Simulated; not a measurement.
Computed results, one entry a study.

**HgW2I2O2, from a guessed structure to a relaxed one**

Symmetry: C2/m, No. 12, monoclinic system. The conventional cell has a = 11.209 Å, b = 3.378 Å, c = 10.798 Å, α = 90.00°, β = 111.71°, γ = 90.00°. Nearest to Hg lie 2 Hg at 3.38 Å. Nearest to W lie 3 O at 1.96 to 2.70 Å and 1 W at 2.33 Å and 2 I at 2.81 Å. Nearest to I lie 2 W at 2.81 Å. Nearest to O lie 2 W at 1.96 Å. Farther neighbours and most contacts between anions are not listed.

| Item | Value |
| --- | --- |
| method | DFT, r2SCAN, plane-wave PAW, files of the set soft_1, scalar-relativistic, no spin, cell and ions relaxed at zero pressure; PAW set soft_1 (and 1 further level or step) |
| program | unnamed code |
| settings of one run | cutoff 500 eV, 7×7×4 k-mesh, Fermi-Dirac occupations, smearing width 0.05 eV, PAW set soft 1 |
| cost | 2 runs, 8.7 min in all on 4 threads of INTEL XEON PLATINUM 8581C at 2.10GHz (Emerald Rapids), shared host (the runs of this entry) |
| notes | Spin-orbit coupling is left out, which can matter for elements this heavy. The runs have no spin, and magnetism wasn’t tested. |
| space group, relaxed | C2/m |
| conventional cell | a = 11.209, b = 3.378, c = 10.798 Å; α = 90.0°, β = 111.7°, γ = 90.0° |
| volume per atom | 27.13 Å³ (guess 26.13) |

HgW2I2O2 relaxes to C2/m with a = 11.209, b = 3.378 and c = 10.798 Å. The guessed volume was 4 % too small.

[Hosts, paths, dates, database ids (printed as entryN), source tags and the programs' standing remarks are cut or masked in the printed files.]
